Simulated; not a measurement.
Computed results, one entry a study.

```
Simulated STM of Rh(110)-(3x1)-Ag surface alloy
1.0
     3.80000    0.00000    0.00000
     0.00000    8.06102    0.00000
     0.00000    0.00000   22.72201
Rh Ag
14 1
Direct
  0.00000 0.00000 0.37409
  0.00000 0.33333 0.37409
  0.00000 0.66667 0.37409
  0.50000 0.16667 0.43321
  0.50000 0.50000 0.43321
  0.50000 0.83333 0.43321
  0.00000 0.99891 0.49111
  0.00000 0.33442 0.49111
  0.00000 0.66667 0.49127
  0.50000 0.16667 0.55518
  0.50000 0.50040 0.55248
  0.50000 0.83293 0.55248
  0.00000 0.00601 0.60658
  0.00000 0.32732 0.60658
  0.00000 0.66667 0.62277
# method: plane-wave DFT, PBE, built-in PAW; Tersoff-Hamann images (and 1 further level or step)
# program: unnamed code
# settings of one run: cutoff 420 eV, 16×8×1 k-mesh, Fermi-Dirac occupations, smearing width 0.05 eV, surface Rh(110)-(3x1)-Ag surface alloy, biases (-0.2, -0.7, -1.5, 0.2, 0.7, 1.5) V, heights (3, 5) Å, PAW set soft 2
# cost: 4 runs, 5.5 min in all on 4 threads of Intel Xeon Platinum 8375C at 2.90GHz (Ice Lake), shared host (the runs of this entry)
# notes: The program’s warnings: xc potential rough in thin density. The in-plane cell was held at the value typed in, not relaxed. Spin-orbit coupling is left out, which matters for the bands of elements this heavy.
# work function: 4.51 eV
# filled states, sample bias -0.2 V, setpoint the mean density at 3 Å: corrugation 0.32 Å, highest over Ag
# filled states, sample bias -0.2 V, setpoint the mean density at 5 Å: corrugation 0.10 Å, highest over Ag
# filled states, sample bias -0.7 V, setpoint the mean density at 3 Å: corrugation 0.48 Å, highest over Ag
# filled states, sample bias -0.7 V, setpoint the mean density at 5 Å: corrugation 0.20 Å, highest over Ag
# filled states, sample bias -1.5 V, setpoint the mean density at 3 Å: corrugation 0.45 Å, highest over Ag
# filled states, sample bias -1.5 V, setpoint the mean density at 5 Å: corrugation 0.22 Å, highest over Ag
# empty states, sample bias +0.2 V, setpoint the mean density at 3 Å: corrugation 0.40 Å, highest over Rh
# empty states, sample bias +0.2 V, setpoint the mean density at 5 Å: corrugation 0.21 Å, highest 1.3 Å off the nearest upper atom (Rh)
# empty states, sample bias +0.7 V, setpoint the mean density at 3 Å: corrugation 0.32 Å, highest over Rh
# empty states, sample bias +0.7 V, setpoint the mean density at 5 Å: corrugation 0.11 Å, highest over Ag
# empty states, sample bias +1.5 V, setpoint the mean density at 3 Å: corrugation 0.32 Å, highest over Ag
# empty states, sample bias +1.5 V, setpoint the mean density at 5 Å: corrugation 0.11 Å, highest over Ag
```

[Logs are printed without paths, hosts, clocks, repeated set-up lines and the standing remarks that a program may print on its own settings, such as how far it seeks lower states.]

[Hosts, paths, dates, database ids (printed as entryN), source tags and the programs' standing remarks are cut or masked in the printed files.]
